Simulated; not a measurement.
## B on Hf(0001): change of the work function

Wanted: Δφ(θ) for B/Hf(0001), starting from the fcc site.

Method: plane-wave DFT, PBE, built-in PAW.

## Step 1: Set-up

The cell holds 4 atoms: 4 Hf. Its edges and angles: a = 3.200 Å, b = 3.200 Å, c = 25.594 Å, α = 90.0°, β = 90.0°, γ = 60.0°. Vacuum lies along c.

## Step 2: The clean slab

The bare slab comes first, as the zero from which every change is counted. The two lowest layers are held at bulk places and the upper ones relax. The dipole correction removes the false field that a one-sided slab makes across the periodic vacuum, so each face gets a flat vacuum level of its own.

input.yaml reads:

```yaml
crystal:
  lattice:
    - [3.2, 0.0, 0.0]
    - [1.6, 2.7712812921, 0.0]
    - [0.0, 0.0, 25.5936]
  atoms:
    - { symbol: Hf, position: [0.6666666667, 0.6666666667, 0.3516504126] }
    - { symbol: Hf, position: [0.0, 0.0, 0.4505501375] }
    - { symbol: Hf, position: [0.6666666667, 0.6666666667, 0.5494498625] }
    - { symbol: Hf, position: [0.0, 0.0, 0.6483495874] }
kpoints:
  mp_grid: { grid: [12, 12, 1] }
hamiltonian:
  xc: pbe
scf:
  occupations: { method: fermi_dirac, width: 0.1 }
  convergence: { dr2_threshold: 1.0e-08 }
efield:
  axis: 3
  dipole_correction: true
  ramp_position: 0.97
  ramp_width: 0.06
relax:
  f_tol: 0.02
  max_steps: 60
  constraints: [{ sites: [0, 1] }]
output:
  write_potential: true
  write_density: true
  volumetric_format: npy
```

Launch:

```
$ dft run input.yaml --threads 4 --pin off --max-ram 16384MiB --backend cpu --events-out ev --progress --plain --runs-dir out
```

Numbers of over 12 decimals in the logs are rounded to 6 here.

Output:

```text
Engine: dft, aarch64-unknown-linux-gnu
Pseudopotentials: kind: paw
Pseudopotential: Hf, paw, valence charge 26, recommended cutoff 420 eV (normal), Hf.paw
Functional definition: PBE
  parameter kappa = 0.804
  parameter beta = 0.066725
  exchange = pbe_x(kappa = kappa, mu = beta*pi^2/3)
  correlation = pbe_c(beta = beta)
Crystal: 4 atoms, lattice volume = 226.967 Å³
Basis set: ecut = 420 eV, 4501 PW (Γ), exchange–correlation on 48×48×360 points (8 copies of the dense FFT grid, shifted against one another)
Bands: 63, of which v1, the nominal top of the filled ones, is band 52 counted from 1 (51 counted from 0)
Symmetry: 6 space group operations
k-points: 19 of 144 (time reversal used)
Non-local potential: Hf, projectors of the file, l = 0: 3, l = 1: 2, l = 2: 2, l = 3: 3
PAW form: soft (Blöchl's): semilocal exchange-correlation on the pseudo side does not see the compensation charge
PAW one-centre angular grid: Hf, 590 points (default); XC on 64 Gauss nodes
Initial density: superposition of atomic densities (neutral atoms: chi_scale 0, normalization atom), corrected by the library's trained network
Initial wavefunctions: pseudopotential atomic-orbital guess
Functional: x = pbe(κ = 0.804, μ = 0.219515), c = pbe(β = 0.066725)
SCF iter   1: F=—  HF=-62883.574226 eV  |F-HF|=—  |Δ(HF+E_count)|=         —  Δρ=6.91e-3  dr2=2.48e0  ethr=1.77e-3  p=0.000 e·Å  D=2.71e-14 V/Å  ΔV_dip=-0.00 eV  dr2_dipole=5.24e-7  V_vac-E_F(+/−)=4.47/4.47 eV  ⟨swp⟩=5.7  Hψ=3956  notcnv=0
efield: sawtooth ramp at fractional position 0.9700 (set: `efield.ramp_position`, or a place that a band, a saddle search or an elastic batch's reference lends), width 0.0600; the density the first Hamiltonian is built on has a dipole p = 0.000 e·Å; the dipole correction subtracts the counter field D = 2.71e-14 V/Å, which shifts the + side's vacuum level by -0.00 eV against the − side's; the planar-averaged density in the ramp window peaks in size at 2.6e-5 e/Å³
preconditioner: auto → LDOS  [metal: Δε(μ)=0.011 eV  Ē_g=17.068 eV  σ=0.100 eV  W_gap=0.03  n_scr=60 (ndim 8)  ℏωp=24.1 eV  f_vac=0.553  D(μ)=6.26/eV (n_scr^D=18)  β→1.0]
SCF iter   2: F=—  HF=-62883.510512 eV  |F-HF|=—  |Δ(HF+E_count)|=   6.37e-2  Δρ=2.12e-3  dr2=5.30e-2  ethr=1.77e-3  p=-0.000 e·Å  D=-3.82e-6 V/Å  ΔV_dip=0.00 eV  dr2_dipole=6.74e-7  V_vac-E_F(+/−)=4.35/4.35 eV  ⟨swp⟩=2.1  Hψ=1531  notcnv=0  defer=7
SCF iter   3: F=—  HF=-62883.507732 eV  |F-HF|=—  |Δ(HF+E_count)|=   2.78e-3  Δρ=1.29e-3  dr2=1.82e-2  ethr=5.10e-5  p=0.000 e·Å  D=2.75e-6 V/Å  ΔV_dip=-0.00 eV  dr2_dipole=1.17e-7  V_vac-E_F(+/−)=4.38/4.38 eV  ⟨swp⟩=2.0  Hψ=2304  notcnv=0  defer=7
SCF iter   4: F=—  HF=-62883.506374 eV  |F-HF|=—  |Δ(HF+E_count)|=   1.36e-3  Δρ=3.13e-4  dr2=1.35e-3  ethr=1.75e-5  p=0.000 e·Å  D=1.63e-6 V/Å  ΔV_dip=-0.00 eV  dr2_dipole=2.59e-8  V_vac-E_F(+/−)=4.37/4.37 eV  ⟨swp⟩=1.8  Hψ=1505  notcnv=0  defer=7
SCF iter   5: F=—  HF=-62883.506585 eV  |F-HF|=—  |Δ(HF+E_count)|=   2.11e-4  Δρ=1.18e-4  dr2=3.29e-5  ethr=1.30e-6  p=0.000 e·Å  D=8.47e-7 V/Å  ΔV_dip=-0.00 eV  dr2_dipole=1.09e-8  V_vac-E_F(+/−)=4.36/4.36 eV  ⟨swp⟩=1.8  Hψ=1734  notcnv=0  defer=7
SCF iter   6: F=—  HF=-62883.506637 eV  |F-HF|=—  |Δ(HF+E_count)|=   5.19e-5  Δρ=4.63e-5  dr2=7.25e-6  ethr=3.16e-8  p=0.000 e·Å  D=5.79e-7 V/Å  ΔV_dip=-0.00 eV  dr2_dipole=1.52e-8  V_vac-E_F(+/−)=4.36/4.36 eV  ⟨swp⟩=2.2  Hψ=2138  notcnv=0  defer=7
SCF iter   7: F=—  HF=-62883.506507 eV  |F-HF|=—  |Δ(HF+E_count)|=   1.30e-4  Δρ=1.59e-5  dr2=7.02e-7  ethr=6.97e-9  p=0.000 e·Å  D=3.08e-7 V/Å  ΔV_dip=-0.00 eV  dr2_dipole=4.33e-9  V_vac-E_F(+/−)=4.36/4.36 eV  ⟨swp⟩=2.1  Hψ=2094  notcnv=0  defer=7
SCF iter   8: F=—  HF=-62883.506508 eV  |F-HF|=—  |Δ(HF+E_count)|=   1.20e-6  Δρ=6.71e-6  dr2=1.23e-7  ethr=6.75e-10  p=0.000 e·Å  D=2.18e-7 V/Å  ΔV_dip=-0.00 eV  dr2_dipole=8.53e-10  V_vac-E_F(+/−)=4.36/4.36 eV  ⟨swp⟩=2.1  Hψ=2101  notcnv=0  defer=7
SCF iter   9: F=—  HF=-62883.506508 eV  |F-HF|=—  |Δ(HF+E_count)|=   2.68e-7  Δρ=2.35e-6  dr2=1.92e-8  ethr=1.18e-10  p=0.000 e·Å  D=1.16e-7 V/Å  ΔV_dip=-0.00 eV  dr2_dipole=6.93e-14  V_vac-E_F(+/−)=4.36/4.36 eV  ⟨swp⟩=2.1  Hψ=2128  notcnv=0  defer=7
SCF iter  10: F=-62883.506508 eV  HF=-62883.506508 eV  |F-HF|=1.14e-8  |Δ(HF+E_count)|=   5.79e-8  Δρ=9.35e-7  dr2=3.60e-9  ethr=9.62e-12  p=0.000 e·Å  D=6.53e-8 V/Å  ΔV_dip=-0.00 eV  dr2_dipole=3.71e-14  V_vac-E_F(+/−)=4.36/4.36 eV  ⟨swp⟩=9.3  Hψ=8899  notcnv=0
SCF 1 converged in 10 iterations: F = -62883.506508 eV  dr2 = 3.60e-9
  greatest PAW one-centre occupation: 0.999 electrons in one spin orbital (limit 2), on the Hf atom at site 0 (counted from 0), in its partial waves of l = 0
relax step   1: F+E_penalty+E_count = -62883.50650814 eV  Δ(F+E_penalty+E_count) = +0.000e0 eV  max|allowed force component| = 8.192e-1 eV/Å  Δτ_max = 0.0000 Å  (10 SCF iters, accepted)
Initial density: handed on by an earlier stage of this run
Initial wavefunctions: those handed on with the density
SCF iter   1: F=—  HF=-62883.670937 eV  |F-HF|=—  |Δ(HF+E_count)|=         —  Δρ=9.48e-3  dr2=3.84e0  ethr=3.10e-3  p=0.000 e·Å  D=6.60e-8 V/Å  ΔV_dip=-0.00 eV  dr2_dipole=9.17e-1  V_vac-E_F(+/−)=4.38/4.38 eV  ⟨swp⟩=4.2  Hψ=2490  notcnv=0  defer=4
efield: sawtooth ramp at fractional position 0.9700 (set: `efield.ramp_position`, or a place that a band, a saddle search or an elastic batch's reference lends), width 0.0600; the density the first Hamiltonian is built on has a dipole p = 0.000 e·Å; the dipole correction subtracts the counter field D = 6.60e-8 V/Å, which shifts the + side's vacuum level by -0.00 eV against the − side's; the planar-averaged density in the ramp window peaks in size at 1.4e-7 e/Å³
preconditioner: auto → LDOS  [metal: Δε(μ)=0.008 eV  Ē_g=17.092 eV  σ=0.100 eV  W_gap=0.02  n_scr=60 (ndim 8)  ℏωp=24.1 eV  f_vac=0.557  D(μ)=5.33/eV (n_scr^D=16)  β→1.0]
SCF iter   2: F=—  HF=-62883.538296 eV  |F-HF|=—  |Δ(HF+E_count)|=   1.33e-1  Δρ=5.98e-3  dr2=4.50e-1  ethr=3.10e-3  p=0.009 e·Å  D=7.20e-3 V/Å  ΔV_dip=-0.18 eV  dr2_dipole=3.63e-2  V_vac-E_F(+/−)=4.18/4.36 eV  ⟨swp⟩=2.5  Hψ=1712  notcnv=0  defer=10
SCF iter   3: F=—  HF=-62883.508561 eV  |F-HF|=—  |Δ(HF+E_count)|=   2.97e-2  Δρ=2.78e-3  dr2=4.73e-2  ethr=4.33e-4  p=0.006 e·Å  D=4.46e-3 V/Å  ΔV_dip=-0.11 eV  dr2_dipole=3.42e-5  V_vac-E_F(+/−)=4.27/4.38 eV  ⟨swp⟩=3.0  Hψ=2355  notcnv=0  defer=10
[...]
SCF iter   7: F=—  HF=-62883.565817 eV  |F-HF|=—  |Δ(HF+E_count)|=   2.18e-6  Δρ=1.74e-5  dr2=7.22e-7  ethr=1.52e-8  p=0.002 e·Å  D=1.44e-3 V/Å  ΔV_dip=-0.04 eV  dr2_dipole=8.37e-8  V_vac-E_F(+/−)=4.34/4.38 eV  ⟨swp⟩=2.1  Hψ=2209  notcnv=0  defer=8
SCF iter   8: F=—  HF=-62883.565680 eV  |F-HF|=—  |Δ(HF+E_count)|=   1.37e-4  Δρ=6.75e-6  dr2=4.18e-7  ethr=6.94e-10  p=0.002 e·Å  D=1.36e-3 V/Å  ΔV_dip=-0.03 eV  dr2_dipole=1.31e-7  V_vac-E_F(+/−)=4.34/4.38 eV  ⟨swp⟩=2.2  Hψ=2159  notcnv=0  defer=8
SCF iter   9: F=—  HF=-62883.565680 eV  |F-HF|=—  |Δ(HF+E_count)|=   1.20e-7  Δρ=2.37e-6  dr2=6.97e-8  ethr=4.02e-10  p=0.002 e·Å  D=1.34e-3 V/Å  ΔV_dip=-0.03 eV  dr2_dipole=2.16e-8  V_vac-E_F(+/−)=4.34/4.38 eV  ⟨swp⟩=2.3  Hψ=1598  notcnv=0  defer=8
SCF iter  10: F=—  HF=-62883.565680 eV  |F-HF|=—  |Δ(HF+E_count)|=   2.58e-8  Δρ=9.36e-7  dr2=2.09e-8  ethr=6.70e-11  p=0.002 e·Å  D=1.33e-3 V/Å  ΔV_dip=-0.03 eV  dr2_dipole=7.64e-9  V_vac-E_F(+/−)=4.34/4.38 eV  ⟨swp⟩=2.1  Hψ=1661  notcnv=0  defer=8
SCF iter  11: F=-62883.565680 eV  HF=-62883.565680 eV  |F-HF|=6.62e-10  |Δ(HF+E_count)|=   3.39e-9  Δρ=3.51e-7  dr2=1.45e-9  ethr=9.62e-12  p=0.002 e·Å  D=1.32e-3 V/Å  ΔV_dip=-0.03 eV  dr2_dipole=2.40e-10  V_vac-E_F(+/−)=4.34/4.38 eV  ⟨swp⟩=9.8  Hψ=9095  notcnv=0
SCF 3 converged in 11 iterations: F = -62883.565680 eV  dr2 = 1.45e-9
relax step   3: F+E_penalty+E_count = -62883.56567999 eV  Δ(F+E_penalty+E_count) = -5.917e-2 eV  max|allowed force component| = 1.717e-1 eV/Å  Δτ_max = 0.0893 Å  (11 SCF iters, accepted)
[...]
relax step   4: F+E_penalty+E_count = -62883.56763627 eV  Δ(F+E_penalty+E_count) = -1.956e-3 eV  max|allowed force component| = 4.706e-2 eV/Å  Δτ_max = 0.0184 Å  (8 SCF iters, accepted)
SCF iter   1: F=—  HF=-62883.568121 eV  |F-HF|=—  |Δ(HF+E_count)|=         —  Δρ=3.45e-4  dr2=2.61e-3  ethr=5.67e-5  p=0.003 e·Å  D=2.04e-3 V/Å  ΔV_dip=-0.05 eV  dr2_dipole=3.65e-5  V_vac-E_F(+/−)=4.33/4.38 eV  ⟨swp⟩=2.0  Hψ=1658  notcnv=0  defer=9
efield: sawtooth ramp at fractional position 0.9700 (set: `efield.ramp_position`, or a place that a band, a saddle search or an elastic batch's reference lends), width 0.0600; the density the first Hamiltonian is built on has a dipole p = 0.003 e·Å; the dipole correction subtracts the counter field D = 2.04e-3 V/Å, which shifts the + side's vacuum level by -0.05 eV against the − side's; the planar-averaged density in the ramp window peaks in size at 1.6e-7 e/Å³
preconditioner: auto → LDOS  [metal: Δε(μ)=0.009 eV  Ē_g=17.042 eV  σ=0.100 eV  W_gap=0.02  n_scr=60 (ndim 8)  ℏωp=24.1 eV  f_vac=0.554  D(μ)=6.18/eV (n_scr^D=18)  β→1.0]
SCF iter   2: F=—  HF=-62883.567979 eV  |F-HF|=—  |Δ(HF+E_count)|=   1.42e-4  Δρ=1.79e-4  dr2=3.66e-4  ethr=2.51e-6  p=0.002 e·Å  D=1.74e-3 V/Å  ΔV_dip=-0.04 eV  dr2_dipole=1.22e-5  V_vac-E_F(+/−)=4.34/4.38 eV  ⟨swp⟩=2.0  Hψ=1515  notcnv=0  defer=9
SCF iter   3: F=—  HF=-62883.567967 eV  |F-HF|=—  |Δ(HF+E_count)|=   1.25e-5  Δρ=8.58e-5  dr2=3.95e-5  ethr=3.52e-7  p=0.002 e·Å  D=1.86e-3 V/Å  ΔV_dip=-0.05 eV  dr2_dipole=3.65e-8  V_vac-E_F(+/−)=4.33/4.38 eV  ⟨swp⟩=2.0  Hψ=2093  notcnv=0  defer=9
SCF iter   4: F=—  HF=-62883.567971 eV  |F-HF|=—  |Δ(HF+E_count)|=   4.31e-6  Δρ=2.41e-5  dr2=7.73e-6  ethr=3.79e-8  p=0.002 e·Å  D=1.84e-3 V/Å  ΔV_dip=-0.05 eV  dr2_dipole=2.66e-6  V_vac-E_F(+/−)=4.33/4.38 eV  ⟨swp⟩=2.0  Hψ=2095  notcnv=0  defer=9
SCF iter   5: F=—  HF=-62883.567835 eV  |F-HF|=—  |Δ(HF+E_count)|=   1.36e-4  Δρ=9.27e-6  dr2=2.80e-7  ethr=7.43e-9  p=0.002 e·Å  D=1.84e-3 V/Å  ΔV_dip=-0.05 eV  dr2_dipole=1.37e-9  V_vac-E_F(+/−)=4.33/4.38 eV  ⟨swp⟩=2.0  Hψ=1657  notcnv=0  defer=9
SCF iter   6: F=—  HF=-62883.567835 eV  |F-HF|=—  |Δ(HF+E_count)|=   7.87e-8  Δρ=3.23e-6  dr2=5.28e-8  ethr=2.69e-10  p=0.002 e·Å  D=1.85e-3 V/Å  ΔV_dip=-0.05 eV  dr2_dipole=4.35e-9  V_vac-E_F(+/−)=4.33/4.38 eV  ⟨swp⟩=2.0  Hψ=2116  notcnv=0  defer=9
SCF iter   7: F=—  HF=-62883.567835 eV  |F-HF|=—  |Δ(HF+E_count)|=   3.57e-8  Δρ=1.30e-6  dr2=1.03e-8  ethr=9.62e-12  p=0.002 e·Å  D=1.86e-3 V/Å  ΔV_dip=-0.05 eV  dr2_dipole=3.94e-10  V_vac-E_F(+/−)=4.33/4.38 eV  ⟨swp⟩=10.3  Hψ=9635  notcnv=0
SCF iter   8: F=-62883.567835 eV  HF=-62883.567835 eV  |F-HF|=5.09e-11  |Δ(HF+E_count)|=   6.89e-9  Δρ=5.25e-7  dr2=1.69e-9  ethr=9.62e-12  p=0.002 e·Å  D=1.86e-3 V/Å  ΔV_dip=-0.05 eV  dr2_dipole=5.32e-10  V_vac-E_F(+/−)=4.33/4.38 eV  ⟨swp⟩=9.7  Hψ=8498  notcnv=0
SCF 5 converged in 8 iterations: F = -62883.567835 eV  dr2 = 1.69e-9
relax step   5: F+E_penalty+E_count = -62883.56783470 eV  Δ(F+E_penalty+E_count) = -1.984e-4 eV  max|allowed force component| = 1.704e-3 eV/Å  Δτ_max = 0.0094 Å  (8 SCF iters, accepted)
NSCF: frozen V_eff on 19 k-points
the band table was solved once a step of the walk had ended and its energy, with any forces and stress, was formed, with the checks that follow a solve (5245 applications of the Hamiltonian). They found nothing against the state; the energy, forces and stress were not computed again (output.eigenvalues in the input reference)
WARN: The output density's exchange-correlation potential varies sharply where the density is thin. Do not read a vacuum level from v_tot or v_xc, or from such a field of the output density. On a cell that repeats whose density bears no net charge and no dipole along the vacuum's axis use v_es (v_loc + v_h of the components); under efield.dipole_correction with no amplitude use v_es + v_field, which holds any externa [...]
SCF converged after 8 iterations
Free energy (F): -62883.567835 eV
Harris-Foulkes:  -62883.567835 eV  (|F-HF|=5.09e-11)
Internal energy: -62883.372085 eV  (E = F + TS)
E sigma→0 (E₀):  -62883.469960 eV
Entropy (-TS):   -0.195750 eV (-48.937 meV/atom)
Fermi energy:    5.322127 eV
Dipole field:    D = 0.001891 V/Å  (p = 0.002372 e·Å, saw-weighted, corrected)
Work function:   Φ+ = 4.3323 eV   Φ− = 4.3807 eV
Levels:          The Fermi level and band energies are counted from a zero that moves with the ramp; work functions are not
--- Per-component energies (eV) ---
  E_band       = -1375.554868
  E_kinetic    = 1692.852933
  E_local      = -198039.683772  (includes V_loc(G=0)·N_el)
  E_nonlocal   = -4977.793772
  E_hartree    = 97660.541322
  E_xc         = -1197.750381
  E_vxc        = -1061.044369  (∫ρ·V_xc dr)
  E_paw        = -27710.418735  (= ΣΔE_a)
  E_vpaw       = 5689.037659  (= ΣTr[D̂ρ^β])
  E_aug_tail   = -0.000005  (compensation charges beyond the density's cutoff)
  E_efield     = 0.000002  (sawtooth field / dipole correction)
  E_vefield    = -0.003193  (∫n·V_field dr)
  E_ewald      = 69688.880323
  E_smearing   = -0.195750  (= −TS)
  E_closure    = -0.000000  (closes the sum)
  Σ components = -62883.567835   (vs F -62883.567835, Δ=0.00e0)
--- Forces (eV/Å), atoms counted from 1 ---
  atom   1  Hf    -0.00000000     0.00000000     0.66028476
  atom   2  Hf     0.00000000    -0.00000000    -0.65727949
  atom   3  Hf    -0.00000000     0.00000000    -0.00130238
  atom   4  Hf     0.00000000    -0.00000000    -0.00170409
  max |Σ_I F_I| component: 1.19e-6 eV/Å
--- Band table (eV; the first three rows and the last of 19) ---
  k-point 0: bands = [... 48 lower, 5.0697, 5.3423, 5.7534, 6.0479, 6.3967, 6.3967, 6.4979, 6.4979, ... 7 higher]
  k-point 1: bands = [... 48 lower, 4.9871, 5.2870, 5.5948, 5.9285, 6.2135, 6.2357, 6.5548, 6.5574, ... 7 higher]
  k-point 2: bands = [... 48 lower, 4.6880, 4.9972, 5.1933, 5.5914, 5.7265, 5.9912, 6.3752, 6.6642, ... 7 higher]
  k-point 18: bands = [... 48 lower, 4.0352, 4.2042, 4.2896, 5.2805, 5.3081, 5.4817, 5.5196, 5.7372, ... 7 higher]
--- Relaxed structure (5 steps of the walk, 4 accepted, 0 SCFs on fresh bases) ---
  F+E_penalty+E_count = -62883.56783470 eV   max|allowed force component| = 1.704e-3 eV/Å
  atoms:
    - { symbol: Hf, position: [0.666667, 0.666667, 0.3516504126] }
    - { symbol: Hf, position: [0.0, 0.0, 0.4505501375] }
    - { symbol: Hf, position: [0.666667, 0.666667, 0.553686] }
    - { symbol: Hf, position: [0, 0, 0.646654] }
```

Wall time 34 s (4 threads of Arm Neoverse V1, shared host); peak memory 0.82 GiB; 2.2 min of CPU time.

Step by step:

```
step  energy less that of the first step (eV)  largest force component (eV/Å)
   1                                   0.0000                          0.8192
   2                                   0.0064                          1.1135
   3                                  -0.0592                          0.1717
   4                                  -0.0611                          0.0471
   5                                  -0.0613                          0.0017
```

Relaxation step 2 was tried and not accepted.

Forces are held to the 6 operations that the run works with; a distortion that breaks them can't arise in this run.

The atoms that moved most (Å):

```
atom     dx     dy      dz  length
 Hf3  0.000  0.000   0.108   0.108
 Hf4  0.000  0.000  -0.043   0.043
```

The relaxed structure:

```xyz
4
Lattice="3.2000 0.0000 0.0000 1.6000 2.7713 0.0000 0.0000 0.0000 25.5936" Properties=species:S:1:pos:R:3
Hf    3.2000    1.8475    9.0000
Hf    0.0000    0.0000   11.5312
Hf    3.2000    1.8475   14.1708
Hf    0.0000    0.0000   16.5502
```

This step gave:

```
energy at zero smearing        : -62883.4700 eV
work function, upper face      : 4.332 eV
work function, lower face      : 4.381 eV
dipole along the normal        : 0.002372 e·Å
step between the vacuum levels : -0.04841 eV
```

Running mean over 2.5312 Å of the planar mean; the ramp of the sawtooth is left out. The electron's electrostatic potential energy less the Fermi level by z:

z (Å), electron's electrostatic potential energy less the Fermi level (eV) and a bar from the least value:
```
        3       4.38 ##############################
        4       4.38 ##############################
        5       4.35 ##############################
        6       4.13 #############################
        7       2.31 #########################
        8      -4.04 ##########
        9      -7.41 ##
       10      -7.30 ##
       11      -7.26 ##
       12      -7.07 ##
       13      -6.68 ###
       14      -7.23 ##
       15      -8.07 
       16      -7.96 
       17      -6.75 ###
       18      -0.94 #################
       19       3.51 ############################
       20       4.24 ##############################
       21       4.32 ##############################
       22       4.33 ##############################
```

The relaxation took 5 steps and lowered the energy by 0.061 eV; the largest force on the free atoms ends at 0.0017 eV/Å.

The work function of the upper face is 4.33 eV.

(Continued in part 2 of 4.)

[Logs are printed without paths, hosts, clocks, repeated set-up lines and the standing remarks that a program may print on its own settings, such as how far it seeks lower states.]

[Hosts, paths, dates, database ids (printed as entryN), source tags and the programs' standing remarks are cut or masked in the printed files.]

[Maps of the electrostatic potential energy from the program leave out the sawtooth potential of an applied field or a dipole correction, so their vacuum need not be flat; planar profiles and work functions include it.]
